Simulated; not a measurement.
# In3As (model cell, started as BiF3 type): phonon inputs changed, part 2 of 2

Aim: a phonon run on In3As (model cell, started as BiF3 type) at the usual settings, then tests of other inputs against it.

DFT PBEsol, scalar-relativistic, plane waves, PAW.

So far, highest frequency on the path or at a solved wavevector (cm⁻¹): step 3 (the dispersion) 116.

The structure was built from a prototype and need not be the compound's stable phase.

### 5. Test: symmetry off

The change under test: symmetry off. The result should not change, only the cost. Against the base run the input also has no q mesh.

Input file input.yaml:

```yaml
crystal:
  lattice:
    - [0.0, 3.6418882994, 3.6418882994]
    - [3.6418882994, 0.0, 3.6418882994]
    - [3.6418882994, 3.6418882994, 0.0]
  atoms:
    - { symbol: As, position: [0.0, 0.0, 0.0] }
    - { symbol: In, position: [0.25, 0.25, 0.25] }
    - { symbol: In, position: [0.75, 0.75, 0.75] }
    - { symbol: In, position: [0.5, 0.5, 0.5] }
  symmetry: { detect: false }
kpoints:
  mp_grid: { grid: [10, 10, 10] }
hamiltonian:
  xc: pbesol
scf:
  occupations: { method: methfessel_paxton, width: 0.15 }
output:
  eigenvalues: true
phonons:
  method: dfpt
```

The run is started by

```bash
$ dft run input.yaml --threads 4 --pin off --max-ram 7168MiB --backend cpu --events-out ev --progress --plain --runs-dir out
```

Numbers of over 12 decimals in the logs are rounded to 6 here.

The log of the run:

```text
Engine: dft, aarch64-unknown-linux-gnu
Pseudopotentials: kind: paw
Pseudopotential: As, paw, valence charge 15, recommended cutoff 420 eV (normal), As.paw
Pseudopotential: In, paw, valence charge 13, recommended cutoff 420 eV (normal), In.paw
Functional definition: PBEsol
  exchange = pbesol_x
  correlation = pbesol_c
Crystal: 4 atoms, lattice volume = 96.607 Å³
Basis set: ecut = 420 eV, 1917 PW (Γ), exchange–correlation on 72×72×72 points (8 copies of the dense FFT grid, shifted against one another)
Bands: 33, of which v1, the nominal top of the filled ones, is band 27 counted from 1 (26 counted from 0)
Symmetry: 1 space group operations
k-points: 504 of 1000 (time reversal used)
Non-local potential: As, projectors of the file, l = 0: 2, l = 1: 2, l = 2: 3, l = 3: 1
Non-local potential: In, projectors of the file, l = 0: 2, l = 1: 2, l = 2: 2, l = 3: 2
PAW form: soft (Blöchl's): semilocal exchange-correlation on the pseudo side does not see the compensation charge
PAW frozen core: As, regenerated for the run's functional, and the local potential with it (the file was generated under x = pbe(κ = 0.804, μ = 0.219515), c = pbe(β = 0.066725))
PAW frozen core: In, regenerated for the run's functional, and the local potential with it (the file was generated under x = pbe(κ = 0.804, μ = 0.219515), c = pbe(β = 0.066725))
PAW one-centre angular grid: As, 590 points (default); XC on 64 Gauss nodes
PAW one-centre angular grid: In, 590 points (default); XC on 64 Gauss nodes
Initial density: superposition of atomic densities (neutral atoms: chi_scale 0, normalization atom), corrected by the library's trained network
Initial wavefunctions: pseudopotential atomic-orbital guess
Functional: x = pbesol(κ = 0.804, μ = 0.123457), c = pbesol(β = 0.046)
SCF iter   1: F=—  HF=-21388.837908 eV  |F-HF|=—  |Δ(HF+E_count)|=         —  Δρ=3.36e-3  dr2=1.10e-2  ethr=1.77e-3  ⟨swp⟩=6.7  Hψ=68880  notcnv=0
preconditioner: auto → Kerker (q_TF=auto, 2.476 Å⁻¹)  [metal: Δε(μ)=0.005 eV  Ē_g=14.173 eV  σ=0.150 eV  W_gap=0.03  n_scr=26 (ndim 8)  ℏωp=25.1 eV  f_vac=0.000  D(μ)=2.18/eV (n_scr^D=14)]
SCF iter   2: F=—  HF=-21388.830407 eV  |F-HF|=—  |Δ(HF+E_count)|=   7.50e-3  S|Δr|=    0.00e0  Δρ=1.76e-3  dr2=3.01e-3  ethr=2.03e-5  ⟨swp⟩=2.4  Hψ=34471  notcnv=0
SCF iter   3: F=—  HF=-21388.829396 eV  |F-HF|=—  |Δ(HF+E_count)|=   1.01e-3  S|Δr|=    0.00e0  Δρ=3.94e-4  dr2=1.66e-4  ethr=5.57e-6  ⟨swp⟩=2.0  Hψ=26871  notcnv=0
SCF iter   4: F=—  HF=-21388.829336 eV  |F-HF|=—  |Δ(HF+E_count)|=   5.96e-5  S|Δr|=    0.00e0  Δρ=1.78e-4  dr2=2.81e-5  ethr=3.07e-7  ⟨swp⟩=2.0  Hψ=29702  notcnv=0
SCF iter   5: F=—  HF=-21388.829333 eV  |F-HF|=—  |Δ(HF+E_count)|=   3.50e-6  S|Δr|=    0.00e0  Δρ=7.70e-5  dr2=4.93e-6  ethr=5.20e-8  ⟨swp⟩=2.0  Hψ=29746  notcnv=0
SCF iter   6: F=—  HF=-21388.829330 eV  |F-HF|=—  |Δ(HF+E_count)|=   2.18e-6  S|Δr|=    0.00e0  Δρ=3.37e-5  dr2=7.33e-7  ethr=9.13e-9  ⟨swp⟩=2.0  Hψ=29754  notcnv=0
SCF iter   7: F=—  HF=-21388.829330 eV  |F-HF|=—  |Δ(HF+E_count)|=   2.65e-7  S|Δr|=    0.00e0  Δρ=1.36e-5  dr2=1.22e-7  ethr=1.36e-9  ⟨swp⟩=2.1  Hψ=22892  notcnv=0
SCF iter   8: F=—  HF=-21388.829330 eV  |F-HF|=—  |Δ(HF+E_count)|=   6.07e-8  S|Δr|=    0.00e0  Δρ=1.27e-6  dr2=1.82e-9  ethr=2.26e-10  ⟨swp⟩=2.0  Hψ=28704  notcnv=0
SCF iter   9: F=—  HF=-21388.829330 eV  |F-HF|=—  |Δ(HF+E_count)|=  8.04e-10  S|Δr|=    0.00e0  Δρ=2.06e-7  dr2=5.34e-11  ethr=3.38e-12  ⟨swp⟩=2.0  Hψ=29763  notcnv=0
SCF iter  10: F=-21388.829330 eV  HF=-21388.829330 eV  |F-HF|=7.28e-12  |Δ(HF+E_count)|=  1.82e-11  S|Δr|=    0.00e0  Δρ=3.34e-8  dr2=1.17e-12  ethr=1.00e-12  ⟨swp⟩=8.7  Hψ=84593  notcnv=0
SCF 1 converged in 10 iterations: F = -21388.829330 eV  dr2 = 1.17e-12
[...]
DFPT response loops at Γ: preconditioner auto → Kerker (q_TF=auto, 2.476 Å⁻¹) (partly filled bands, converged f_vac=0.000); β = 1.00, the filter's whole step (`scf.mixing.beta` (0.50) is not read by the response loops under this deck's `scf.mixing.preconditioner`; to damp them name `kerker` or `kerker_dos`, under which they read `scf.mixing.beta`, and type it under 1.00, their step now; both keys bind the ground state too); Broyden in place of MSR1
```

Elapsed: 4.1 min, on 4 threads of Arm Neoverse N1, shared host; peak memory 4.7 GiB.

The run was cut off at the time limit after its SCF cycle had converged; no result of it is taken.

The program's message: “Warning: RAYON”

### 6. Test: Gaussian smearing 0.01 eV

The change under test: Gaussian smearing 0.01 eV. Smearing changes how the states near the Fermi level or the gap screen a displacement.

Changes to input.yaml since step 5:

```diff
@@ -10,3 +10,2 @@
     - { symbol: In, position: [0.5, 0.5, 0.5] }
-  symmetry: { detect: false }
 kpoints:
@@ -16,3 +15,3 @@
 scf:
-  occupations: { method: methfessel_paxton, width: 0.15 }
+  occupations: { method: gaussian, width: 0.01 }
 output:
@@ -21 +20,8 @@
   method: dfpt
+  qmesh: [2, 2, 2]
+  temperatures: { t_max: 1000, t_step: 50 }
+  qpath:
+    path:
+      - [[0.0, 0.0, 0.0], [0.5, 0.0, 0.5], [0.625, 0.25, 0.625]]
+      - [[0.375, 0.375, 0.75], [0.0, 0.0, 0.0], [0.5, 0.5, 0.5], [0.5, 0.25, 0.75], [0.5, 0.0, 0.5]]
+    npoints: 10
```

The log of the run:

```text
Warning: phonons: the dynamical matrix that this run interpolates holds no multipole term above the dipole-dipole one, and a site of this crystal is no centre of inversion, so its interpolated transverse optical and acoustic branches and sound speeds can stay off near Gamma, and the density of states and the thermodynamics with them. What a run solves at a wave vector of phonons.qpoints, Gamma apart, where the deck admits one, is free of this, and under fd what a larger phonons.supercell samples
Engine: dft, aarch64-unknown-linux-gnu
Pseudopotentials: kind: paw
Pseudopotential: As, paw, valence charge 15, recommended cutoff 420 eV (normal), As.paw
Pseudopotential: In, paw, valence charge 13, recommended cutoff 420 eV (normal), In.paw
Functional definition: PBEsol
  exchange = pbesol_x
  correlation = pbesol_c
Crystal: 4 atoms, lattice volume = 96.607 Å³
Basis set: ecut = 420 eV, 1917 PW (Γ), exchange–correlation on 72×72×72 points (8 copies of the dense FFT grid, shifted against one another)
Bands: 33, of which v1, the nominal top of the filled ones, is band 27 counted from 1 (26 counted from 0)
Symmetry: 48 space group operations
k-points: 47 of 1000
Non-local potential: As, projectors of the file, l = 0: 2, l = 1: 2, l = 2: 3, l = 3: 1
Non-local potential: In, projectors of the file, l = 0: 2, l = 1: 2, l = 2: 2, l = 3: 2
PAW form: soft (Blöchl's): semilocal exchange-correlation on the pseudo side does not see the compensation charge
PAW frozen core: As, regenerated for the run's functional, and the local potential with it (the file was generated under x = pbe(κ = 0.804, μ = 0.219515), c = pbe(β = 0.066725))
PAW frozen core: In, regenerated for the run's functional, and the local potential with it (the file was generated under x = pbe(κ = 0.804, μ = 0.219515), c = pbe(β = 0.066725))
PAW one-centre angular grid: As, 590 points (default); XC on 64 Gauss nodes
PAW one-centre angular grid: In, 590 points (default); XC on 64 Gauss nodes
Initial density: superposition of atomic densities (neutral atoms: chi_scale 0, normalization atom), corrected by the library's trained network
Initial wavefunctions: pseudopotential atomic-orbital guess
Functional: x = pbesol(κ = 0.804, μ = 0.123457), c = pbesol(β = 0.046)
SCF iter   1: F=—  HF=-21388.837118 eV  |F-HF|=—  |Δ(HF+E_count)|=         —  Δρ=3.35e-3  dr2=1.04e-2  ethr=1.77e-3  ⟨swp⟩=7.1  Hψ=6659  notcnv=0
preconditioner: auto → Kerker (q_TF=auto, 2.476 Å⁻¹)  [metal: Δε(μ)=0.005 eV  Ē_g=14.173 eV  σ=0.010 eV  W_gap=0.26  n_scr=26 (ndim 8)  ℏωp=25.1 eV  f_vac=0.000  D(μ)=4.81/eV (n_scr^D=58)]
SCF iter   2: F=—  HF=-21388.829926 eV  |F-HF|=—  |Δ(HF+E_count)|=   7.19e-3  Δρ=1.73e-3  dr2=2.66e-3  ethr=1.93e-5  ⟨swp⟩=3.1  Hψ=3384  notcnv=0  defer=68
preconditioner: auto → Resta (q_TF=auto, 2.476 Å⁻¹)  ε∞=4.1  [insulator: Δε(μ)=0.015 eV  Ē_g=14.196 eV  σ=0.010 eV  W_gap=0.66  n_scr=26 (ndim 8)  ℏωp=25.1 eV  f_vac=0.000  D(μ)=3.66/eV (n_scr^D=26)  ε∞_Penn≈4.1]
SCF iter   3: F=—  HF=-21388.829021 eV  |F-HF|=—  |Δ(HF+E_count)|=   9.06e-4  Δρ=3.66e-4  dr2=1.33e-4  ethr=4.93e-6  ⟨swp⟩=2.0  Hψ=2731  notcnv=0  defer=68
SCF iter   4: F=—  HF=-21388.828965 eV  |F-HF|=—  |Δ(HF+E_count)|=   5.61e-5  Δρ=1.40e-4  dr2=9.01e-6  ethr=2.47e-7  ⟨swp⟩=2.0  Hψ=2747  notcnv=0  defer=68
SCF iter   5: F=—  HF=-21388.828966 eV  |F-HF|=—  |Δ(HF+E_count)|=   9.30e-7  Δρ=5.01e-5  dr2=2.12e-6  ethr=1.67e-8  ⟨swp⟩=2.0  Hψ=2755  notcnv=0  defer=68
SCF iter   6: F=—  HF=-21388.828965 eV  |F-HF|=—  |Δ(HF+E_count)|=   2.63e-7  Δρ=2.76e-5  dr2=4.52e-7  ethr=3.93e-9  ⟨swp⟩=2.0  Hψ=2755  notcnv=0  defer=68
SCF iter   7: F=—  HF=-21388.828965 eV  |F-HF|=—  |Δ(HF+E_count)|=   1.52e-7  Δρ=1.43e-5  dr2=1.20e-7  ethr=8.37e-10  ⟨swp⟩=2.0  Hψ=2727  notcnv=0  defer=68
SCF iter   8: F=—  HF=-21388.828965 eV  |F-HF|=—  |Δ(HF+E_count)|=   5.65e-8  Δρ=1.70e-6  dr2=1.80e-9  ethr=2.23e-10  ⟨swp⟩=2.0  Hψ=2643  notcnv=0  defer=68
SCF iter   9: F=—  HF=-21388.828965 eV  |F-HF|=—  |Δ(HF+E_count)|=   1.16e-9  Δρ=2.59e-7  dr2=5.19e-11  ethr=3.34e-12  ⟨swp⟩=2.0  Hψ=2515  notcnv=0  defer=68
SCF iter  10: F=-21388.828965 eV  HF=-21388.828965 eV  |F-HF|=3.64e-12  |Δ(HF+E_count)|=  2.91e-11  Δρ=2.64e-8  dr2=6.41e-13  ethr=1.00e-12  ⟨swp⟩=9.0  Hψ=7934  notcnv=0
SCF 1 converged in 10 iterations: F = -21388.828965 eV  dr2 = 6.41e-13
[...]
eigensolver tolerance schedule: the retry pair's looser diagonalisation over-reported the residual by 107547.02 of it (diagonalisation noise at an unbounded share of the residual, at the tolerance the schedule requests for it); recorded, not acted on — ethr = c·dr2/N_el stays at c = 1.0e-1
[...]
SCF 2 converged in 6 iterations: F = -21388.828965 eV  dr2 = 7.16e-12
phonons: the bands overlap, so this run is a metal and interpolates without the dipole-dipole term. If the crystal is really an insulator or semiconductor, its LO-TO splitting is missing
NSCF: frozen V_eff on 47 k-points
NSCF: frozen V_eff on 102 k-points
DFPT response loops at q = (0, 0, 0) (fractional): preconditioner auto → Kerker (q_TF=auto, 2.476 Å⁻¹) (partly filled bands, converged f_vac=0.000); β = 1.00, the filter's whole step (`scf.mixing.beta` (0.50) is not read by the response loops under this deck's `scf.mixing.preconditioner`; to damp them name `kerker` or `kerker_dos`, under which they read `scf.mixing.beta`, and type it under 1.00, their step now; both keys bind the ground state too); Broyden in place of MSR1
NSCF: frozen V_eff on 564 k-points
DFPT response loops at q = (0, 0, -0.5) (fractional): mixed as the last ones told, above
```

Wall time 3.1 min (4 threads); peak memory 2.4 GiB.

The run was cut off at the time limit after its SCF cycle had converged; no result of it is taken.

The program's message: “Warning: rende”

### 7. What came out

| Item | Value |
| --- | --- |
| highest optical mode at the zone centre (no LO-TO term), base | 96.8 cm⁻¹ |
| lowest optical zone-centre mode, base | 67.0 cm⁻¹ |

What this shows: With a path without a q mesh the run was refused at the start: a path without a q mesh. With symmetry off the run was stopped at its time limit after 245 s, which says nothing on the setting. With Gaussian smearing 0.01 eV the run was stopped at its time limit after 185 s, which says nothing on the setting. The base run itself has imaginary modes: it ran to its end, but the structure is not a minimum. With no gap, or one that is small against the smearing, the frequencies hang on the k mesh and the smearing, most of all near Kohn anomalies. The starting cell was built on a prototype and not taken from a measurement, so the phase need not exist. These are harmonic frequencies at zero temperature: anharmonic shifts, linewidths and thermal expansion are left out.

[Logs are printed without paths, hosts, clocks, repeated set-up lines and the standing remarks that a program may print on its own settings, such as how far it seeks lower states.]

[Hosts, paths, dates, database ids (printed as entryN), source tags and the programs' standing remarks are cut or masked in the printed files.]
